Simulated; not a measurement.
**Li (Im-3m): ballistic conductance**

Wanted: the ballistic conductance of Li (Im-3m) along low-index directions, as a figure of merit for narrow wires.

Method: plane-wave DFT, PBE, PAW files; ballistic transport by layer matching (Landauer), zero bias.

Most raw output is cut from this account.

**1. The starting structure**

It takes space group Im-3m (No. 229, cubic). The conventional cell has a = 3.510 Å, b = 3.510 Å, c = 3.510 Å, α = 90.00°, β = 90.00°, γ = 90.00°. Nearest to Li lie 8 Li at 3.04 Å.

**2. The bulk crystal**

A single point of the primitive cell comes first: the pressure and the density of states show where the cell and the Fermi level stand, and the states by energy give velocity sums over the whole Fermi surface.

input.yaml

```yaml
crystal:
  lattice:
    - [-1.755, 1.755, 1.755]
    - [1.755, -1.755, 1.755]
    - [1.755, 1.755, -1.755]
  atoms:
    - { symbol: Li, position: [0.0, 0.0, 0.0] }
hamiltonian:
  xc: pbe
scf:
  occupations: { method: methfessel_paxton, width: 0.05 }
kpoints:
  mp_grid: { grid: [16, 16, 16] }
output:
  states_by_energy: { minimum_broadening: 0.025 }
  dos: { projected: false, e_range: [-8, 6], de: 0.05 }
  forces: true
  stress: true
  write_potential: true
  write_density: true
  volumetric_format: npy
  elf: true
```

Started as:

```bash
$ dft run input.yaml --threads 4 --pin off --max-ram 14336MiB --backend cpu --events-out ev --progress --plain --runs-dir out
```

It took 7.2 s on 4 threads of Arm Neoverse V1, shared host; peak memory 0.51 GiB; 27 s of CPU time.

This step gave:

| Property | Result |
| --- | --- |
| free energy | -204.6828 eV |
| Fermi energy | 0.8130 eV |
| pressure | -0.8087 GPa |

The density of states has structure finer than the step of the table below, so its rows give means over 0.5 eV, whole bins alone (the curve runs from -8 to 6 eV). Peaks (eV: height): 0.25: 0.647, 3.25: 0.974.

Cut short of the highest computed levels, where the bands run out. The density of states by energy, zero at the Fermi level; means over each step:

| energy (eV) | density of states (states/eV a cell) |
| --- | --- |
| -4.0 | 0 |
| -3.5 | 0.0276 |
| -3.0 | 0.147 |
| -2.5 | 0.216 |
| -2.0 | 0.268 |
| -1.5 | 0.313 |
| -1.0 | 0.358 |
| -0.5 | 0.408 |
| 0.0 | 0.498 |
| 0.5 | 0.574 |
| 1.0 | 0.450 |
| 1.5 | 0.334 |
| 2.0 | 0.202 |
| 2.5 | 0.106 |
| 3.0 | 0.347 |
| 3.5 | 0.732 |
| 4.0 | 0.536 |
| 4.5 | 0.456 |
| 5.0 | 0.419 |
| 5.5 | 0.477 |

Valence density in the ac plane of the conventional cell at fractional y = 0.000, with atoms of Li within 0.2 Å of it. It is the smooth field of the valence electrons, not physical close to the nuclei.

Ten steps, logarithmic in the rise over the least value, from '_' (0.0 e/Å³) to '@' (8.2 e/Å³), each cell a mean:
```
@@##==________________..++%%
**++..__________________--++
..________________________..
____________________________
____________________________
____________________________
____________________________
____________________________
____________________________
____________________________
____________________________
==--____________________..==
%%##--__________________++##
@@%%==________________..**@@
```
Columns run along a (3.5 Å), rows up along c (3.5 Å), edges of the conventional cell, whose origin can differ from the input's. Atoms in or near the plane, at fractional coordinates: Li at (0.00, 0.00).

Electrostatic potential energy in the ac plane of the conventional cell at fractional y = 0.000, with atoms of Li within 0.2 Å of it. With pseudopotentials it is smooth inside the atoms' cores, unlike the true potential.

Values in eV, 14 rows by 14 columns, each cell a mean:
```
-29 -27 -15  -4   0   2   3   3   3   2  -1  -7 -21 -28
-23 -18  -8  -2   1   3   3   3   3   2   0  -3 -13 -21
 -8  -6  -2   0   2   3   3   3   3   3   1   0  -3  -7
 -1   0   1   2   3   3   3   4   3   3   2   1   0  -1
  2   2   2   3   3   3   3   3   3   3   3   3   2   2
  3   3   3   3   3   3   3   3   3   3   3   3   3   3
  3   3   3   3   4   3   3   3   3   3   4   3   3   3
  3   3   3   3   3   3   3   3   3   3   3   3   3   3
  2   2   3   3   3   3   3   3   3   3   3   3   3   2
  0   0   1   2   3   3   3   4   3   3   3   2   1   0
 -5  -3  -1   1   2   3   3   3   3   3   2   0  -2  -4
-17 -13  -5  -1   1   3   3   3   3   2   1  -2  -8 -15
-28 -25 -13  -3   0   2   3   3   3   2   0  -6 -18 -27
-29 -28 -17  -5   0   2   3   3   3   2  -1  -8 -23 -29
```
Columns run along a (3.5 Å; values clipped at the 3rd and 97th percentile), rows up along c (3.5 Å), edges of the conventional cell, whose origin can differ from the input's. Atoms in or near the plane, at fractional coordinates: Li at (0.00, 0.00).

ELF in the ac plane of the conventional cell at fractional y = 0.000, with atoms of Li within 0.2 Å of it. It is the smooth field of the valence electrons, not physical close to the nuclei.

Values in units of 1e-1, 14 rows by 14 columns, each cell a mean:
```
9.7 8.2 3.0 0.5 1.6 4.6 6.0 6.3 5.8 3.5 0.9 0.6 5.3 9.1
6.6 4.4 1.1 0.6 2.4 5.1 6.2 6.4 6.0 4.2 1.5 0.3 2.0 5.3
0.8 0.6 0.5 1.6 3.9 5.7 6.3 6.5 6.2 5.3 3.1 1.0 0.3 0.6
0.8 1.1 2.0 3.7 5.3 6.1 6.4 6.5 6.4 5.9 4.9 3.1 1.5 0.9
3.2 3.7 4.6 5.5 6.1 6.3 6.4 6.4 6.4 6.3 5.9 5.3 4.2 3.5
5.7 5.8 6.0 6.3 6.4 6.4 6.4 6.4 6.4 6.4 6.4 6.2 6.0 5.8
6.3 6.3 6.4 6.5 6.5 6.4 6.4 6.4 6.4 6.4 6.5 6.5 6.4 6.3
6.0 6.1 6.2 6.4 6.4 6.4 6.4 6.4 6.4 6.4 6.4 6.3 6.2 6.0
4.4 4.8 5.4 5.9 6.3 6.4 6.4 6.4 6.4 6.3 6.1 5.7 5.1 4.6
1.3 1.8 2.9 4.5 5.7 6.3 6.4 6.5 6.4 6.1 5.3 3.9 2.4 1.6
0.5 0.4 0.8 2.3 4.5 5.9 6.4 6.5 6.3 5.5 3.7 1.6 0.6 0.5
4.0 2.2 0.4 0.8 2.9 5.4 6.2 6.4 6.0 4.6 2.0 0.5 1.1 3.0
9.3 7.4 2.2 0.4 1.8 4.8 6.1 6.3 5.8 3.7 1.1 0.6 4.4 8.2
9.9 9.3 4.0 0.5 1.3 4.4 6.0 6.3 5.7 3.2 0.8 0.8 6.6 9.7
```
Columns run along a (3.5 Å), rows up along c (3.5 Å), edges of the conventional cell, whose origin can differ from the input's. Atoms in or near the plane, at fractional coordinates: Li at (0.00, 0.00).

The pressure of -0.81 GPa shows that this functional would shrink the cell, by an amount that the stiffness sets; the lattice is kept as given.

**3. Current along the normal of (100)**

The cell is set up so that its first two vectors span the (100) plane. A perfect crystal passes every channel, so the count of right-moving states at the Fermi level is the result. The mesh across the current, 24×24, is finer than the density's, because channels open and close sharply across the zone. Energies from -0.27 to 0.27 eV in steps of 0.036 eV cover the slope of the Fermi function at 300 K, so the program can form a conductance.

System of this step: Li. The structure is cubic, space group Im-3m (No. 229). Conventional cell: a = 3.510 Å, b = 3.510 Å, c = 3.510 Å, α = 90.00°, β = 90.00°, γ = 90.00°. Li has 8 Li at 3.04 Å nearest. built on the (1 0 0) plane.

input.yaml

```yaml
crystal:
  lattice:
    - [3.51, 0.0, 0.0]
    - [0.0, 3.51, 0.0]
    - [0.0, 0.0, 3.51]
  atoms:
    - { symbol: Li, position: [0.0, 0.0, 0.0] }
    - { symbol: Li, position: [0.5, 0.5, 0.5] }
hamiltonian:
  xc: pbe
scf:
  occupations: { method: methfessel_paxton, width: 0.05 }
kpoints:
  mp_grid: { grid: [11, 11, 11] }
output:
  transmission:
    leads: [[0, 0]]
    kmesh: [24, 24]
    e_range: [-0.27, 0.27]
    de: 0.036
```

Wall time 34 s (4 threads); peak memory 0.39 GiB; 2 min of CPU time.

This step gave:

```
free energy                                : -409.3702 eV
Fermi energy                               : 0.7928 eV
cell area                                  : 12.32 Å²
ballistic conductance of the lead          : 7.56e14 S/m²
estimated errors of the lead's conductance : 0, 3, 0.8 % (band edges, k-mesh, distance from neutral)
lead conductance per cell                  : 1.202 G₀
```

Per spin. The open channels, zone mean, lead by energy, zero at the Fermi level:

| energy (eV) | open channels, zone mean, lead |
| --- | --- |
| -0.270 | 1.08 |
| -0.234 | 1.09 |
| -0.198 | 1.11 |
| -0.162 | 1.14 |
| -0.126 | 1.14 |
| -0.090 | 1.17 |
| -0.054 | 1.17 |
| -0.018 | 1.21 |
| 0.018 | 1.21 |
| 0.054 | 1.21 |
| 0.090 | 1.22 |
| 0.126 | 1.26 |
| 0.162 | 1.26 |
| 0.198 | 1.26 |
| 0.234 | 1.27 |
| 0.270 | 1.32 |

Open channels over k1 and k2. At -0.0180 eV from the Fermi level (the log's summary may quote the solved energy on the other side of it).

Ten even steps from '0' (0.00) to '9' (2.00):
```
005559999999999999995550
055555559999999995555555
955555555555555555555555
955555555555555555555555
995555555555555555555559
995555555555555555555559
995555555555555555555559
999555555555555555555599
999555555555555555555599
999555555555555555555599
999555555555555555555599
999555555555555555555599
999555555555555555555599
999555555555555555555599
999555555555555555555599
999555555555555555555599
995555555555555555555559
995555555555555555555559
995555555555555555555559
955555555555555555555555
955555555555555555555555
055555559999999995555555
005559999999999999995550
000999999999999999999900
```
Columns: k1 (b1) from -0.5 to 0.458; rows upwards: k2 (b2) from -0.5 to 0.458.

K parallel (0, 0); listed up to 1.5 Å⁻¹. Table of Im kz of the slowest decaying states by energy, zero at the Fermi level:

| energy (eV) | decay 1 (Å⁻¹) | decay 2 (Å⁻¹) |
| --- | --- | --- |
| -0.270 | 1.23 | 1.43 |
| -0.234 | 1.22 | 1.43 |
| -0.198 | 1.22 | 1.42 |
| -0.162 | 1.22 | 1.42 |
| -0.126 | 1.21 | 1.42 |
| -0.090 | 1.21 | 1.41 |
| -0.054 | 1.20 | 1.41 |
| -0.018 | 1.20 | 1.41 |
| 0.018 | 1.20 | 1.40 |
| 0.054 | 1.19 | 1.40 |
| 0.090 | 1.19 | 1.40 |
| 0.126 | 1.18 | 1.39 |
| 0.162 | 1.18 | 1.39 |
| 0.198 | 1.18 | 1.39 |
| 0.234 | 1.17 | 1.38 |
| 0.270 | 1.17 | 1.38 |

The program's largest error estimate for it is 3 %, from the k-mesh.

By hand: G/A = G0 N/A = 7.748×10⁻⁵ S × 1.202 / 12.32×10⁻²⁰ m² = 0.756×10¹⁵ S/m², with N the thermal mean of the channels per spin.

**4. Current along the normal of (110)**

The cell is set up so that its first two vectors span the (110) plane. A perfect crystal passes every channel, so the count of right-moving states at the Fermi level is the result.

This run holds the same structure in another cell (a 3.510 → 3.040 Å, b 3.510 → 3.040 Å, c 3.510 → 4.964 Å, γ 90.0 → 109.5°).

input.yaml

```yaml
crystal:
  lattice:
    - [3.0397491673, 0.0, 0.0]
    - [-1.0132497224, 2.8659029991, 0.0]
    - [0.0, 0.0, 4.9638896039]
  atoms:
    - { symbol: Li, position: [0.0, 0.0, 0.0] }
    - { symbol: Li, position: [0.5, 0.5, 0.5] }
hamiltonian:
  xc: pbe
scf:
  occupations: { method: methfessel_paxton, width: 0.05 }
kpoints:
  mp_grid: { grid: [14, 14, 8] }
output:
  transmission:
    leads: [[0, 0]]
    kmesh: [28, 28]
    e_range: [-0.27, 0.27]
    de: 0.036
```

The job ended after 41 s (4 threads; peak memory 0.36 GiB).

This step gave:

```yaml
free_energy: -409.3641 eV
fermi_energy: 0.8155 eV
cell_area: 8.712 Å²
ballistic_conductance_of_the_lead: 7.45e14 S/m²
estimated_errors_of_the_lead_s_conductance: 0, 3.7, 0.6 % (band edges, k-mesh, distance from neutral)
lead_conductance_per_cell: 0.8381 G₀
```

Per spin. Table of open channels, zone mean, lead by energy, zero at the Fermi level:

| energy (eV) | open channels, zone mean, lead |
| --- | --- |
| -0.270 | 0.784 |
| -0.234 | 0.792 |
| -0.198 | 0.802 |
| -0.162 | 0.807 |
| -0.126 | 0.812 |
| -0.090 | 0.818 |
| -0.054 | 0.823 |
| -0.018 | 0.838 |
| 0.018 | 0.843 |
| 0.054 | 0.843 |
| 0.090 | 0.869 |
| 0.126 | 0.881 |
| 0.162 | 0.897 |
| 0.198 | 0.912 |
| 0.234 | 0.917 |
| 0.270 | 0.922 |

Open channels over k1 and k2. At -0.0180 eV from the Fermi level (the log's summary may quote the solved energy on the other side of it).

Ten even steps from '_' (0.00) to '@' (1.79), each cell a mean:
```
__..++++++++++++++++++++++++++++++....__________________
__++++++++++++++++++++++++++++++++++++::________________
--++++++++++++++++++++++++++++++++++++++--______________
++++++++++++++++++++++++++++++++++++++++++==____________
++++++++++++++++++++++++++++++++++++++++++++++..________
++++++++++++++++++++++++++++++++++++++++++++++++::______
++++++++++++++++++++++++++++++++++++++++++++++++++==____
++++++++++++++++++++++++++++++++++++++++++++++++++++++__
++++++++++++++++++++++++++++++++++++++++++++++++++++++..
++++++++++++++++++++++++++++++++++++++++++++++++++++++++
@@++++++++++++++++++++++++++++++++++++++++++++++++++++++
++++++++++++++++++++++++++++++++++++++++++++++++++++++++
++--++++++++++++++++++++++++++++++++++++++++++++++++++++
++__++++++++++++++++++++++++++++++++++++++++++++++++++++
++____++++++++++++++++++++++++++++++++++++++++++++++++++
++______--++++++++++++++++++++++++++++++++++++++++++++++
++________::++++++++++++++++++++++++++++++++++++++++++++
++__________..++++++++++++++++++++++++++++++++++++++++++
==______________==++++++++++++++++++++++++++++++++++++++
__________________--++++++++++++++++++++++++++++++++++++
____________________::::++++++++++++++++++++++++++++++::
________================++++@@++++++++++++++++++++....__
```
Columns: k1 (b1) from -0.5 to 0.464; rows upwards: k2 (b2) from -0.5 to 0.464.

The ballistic conductance of the lead is 7.5e14 S/m², 1.4 % under the 7.6e14 S/m² of the last finished run, within the error estimates, leads' steps apart, of 3 and 3.7 %.

**5. Current along the normal of (211)**

The cell is set up so that its first two vectors span the (211) plane. A perfect crystal passes every channel, so the count of right-moving states at the Fermi level is the result.

This run holds the same structure in another cell (b 3.040 → 4.964 Å, c 4.964 → 3.040 Å, β 90.0 → 109.5°, γ 109.5 → 90.0°).

input.yaml

```yaml
crystal:
  lattice:
    - [3.0397491673, 0.0, 0.0]
    - [0.0, 4.9638896039, 0.0]
    - [-1.0132497224, 0.0, 2.8659029991]
  atoms:
    - { symbol: Li, position: [0.0, 0.0, 0.0] }
    - { symbol: Li, position: [0.5, 0.5, 0.5] }
hamiltonian:
  xc: pbe
scf:
  occupations: { method: methfessel_paxton, width: 0.05 }
kpoints:
  mp_grid: { grid: [14, 8, 14] }
output:
  transmission:
    leads: [[0, 0]]
    kmesh: [28, 18]
    e_range: [-0.27, 0.27]
    de: 0.036
```

Run time: 80 s. Hardware: 4 threads; peak memory 0.39 GiB; 4.9 min of CPU time.

This step gave:

* cell area: 15.09 Å²
* ballistic conductance of the lead: 7.59e14 S/m²
* estimated errors of the lead's conductance: 0, 2.8, 0.6 % (band edges, k-mesh, distance from neutral)
* lead conductance per cell: 1.478 G₀

Per spin. Open channels, zone mean, lead against energy, zero at the Fermi level:

| energy (eV) | open channels, zone mean, lead |
| --- | --- |
| -0.270 | 1.36 |
| -0.234 | 1.37 |
| -0.198 | 1.40 |
| -0.162 | 1.40 |
| -0.126 | 1.43 |
| -0.090 | 1.44 |
| -0.054 | 1.46 |
| -0.018 | 1.47 |
| 0.018 | 1.49 |
| 0.054 | 1.49 |
| 0.090 | 1.53 |
| 0.126 | 1.55 |
| 0.162 | 1.58 |
| 0.198 | 1.60 |
| 0.234 | 1.62 |
| 0.270 | 1.64 |

Open channels over k1 and k2. At -0.0180 eV from the Fermi level (the log's summary may quote the solved energy on the other side of it).

Ten even steps from '_' (0.00) to '@' (2.00):
```
__++++@@@@@@@@@@@@@@@@@@@@@@@@@@@@@@@@@@@@@@@@@@@@@@++++
__++++++@@@@@@@@@@@@@@@@@@@@@@@@@@@@@@@@@@@@@@@@@@++++++
__++++++++@@@@@@@@@@@@@@@@@@@@@@@@@@@@@@@@@@@@@@++++++++
@@++++++++++@@@@@@@@@@@@@@@@@@@@@@@@@@@@@@@@@@++++++++++
@@++++++++++++++@@@@@@@@@@@@@@@@@@@@@@@@@@++++++++++++++
@@++++++++++++++++++@@@@@@@@@@@@@@@@@@++++++++++++++++++
@@++++++++++++++++++++++++@@@@@@++++++++++++++++++++++++
@@++++++++++++++++++++++++++++++++++++++++++++++++++++++
@@++++++++++++++++++++++++++++++++++++++++++++++++++++++
@@++++++++++++++++++++++++++++++++++++++++++++++++++++++
@@++++++++++++++++++++++++@@@@@@++++++++++++++++++++++++
@@++++++++++++++++++@@@@@@@@@@@@@@@@@@++++++++++++++++++
@@++++++++++++++@@@@@@@@@@@@@@@@@@@@@@@@@@++++++++++++++
@@++++++++++@@@@@@@@@@@@@@@@@@@@@@@@@@@@@@@@@@++++++++++
__++++++++@@@@@@@@@@@@@@@@@@@@@@@@@@@@@@@@@@@@@@++++++++
__++++++@@@@@@@@@@@@@@@@@@@@@@@@@@@@@@@@@@@@@@@@@@++++++
__++++@@@@@@@@@@@@@@@@@@@@@@@@@@@@@@@@@@@@@@@@@@@@@@++++
____@@@@@@@@@@@@@@@@@@@@@@@@@@@@@@@@@@@@@@@@@@@@@@@@@@__
```
Columns: k1 (b1) from -0.5 to 0.464; rows upwards: k2 (b2) from -0.5 to 0.444.

K parallel (0, 0); listed up to 1.5 Å⁻¹. Im kz of the slowest decaying states against energy, zero at the Fermi level:

| energy (eV) | decay 1 (Å⁻¹) | decay 2 (Å⁻¹) |
| --- | --- | --- |
| -0.270 | 0.379 | 1.35 |
| -0.234 | 0.366 | 1.34 |
| -0.198 | 0.352 | 1.34 |
| -0.162 | 0.338 | 1.34 |
| -0.126 | 0.324 | 1.33 |
| -0.090 | 0.309 | 1.33 |
| -0.054 | 0.293 | 1.33 |
| -0.018 | 0.276 | 1.32 |
| 0.018 | 0.258 | 1.32 |
| 0.054 | 0.239 | 1.31 |
| 0.090 | 0.217 | 1.31 |
| 0.126 | 0.194 | 1.31 |
| 0.162 | 0.168 | 1.30 |
| 0.198 | 0.136 | 1.30 |
| 0.234 | 0.0942 | 1.29 |
| 0.270 | 1.29 | - |

The ballistic conductance of the lead is 7.6e14 S/m², 1.8 % over the 7.5e14 S/m² of the last finished run, within the error estimates, leads' steps apart, of 3.7 and 2.8 %.

[end of part 1 of 2]

[Logs are printed without paths, hosts, clocks, repeated set-up lines and the standing remarks that a program may print on its own settings, such as how far it seeks lower states.]

[Hosts, paths, dates, database ids (printed as entryN), source tags and the programs' standing remarks are cut or masked in the printed files.]
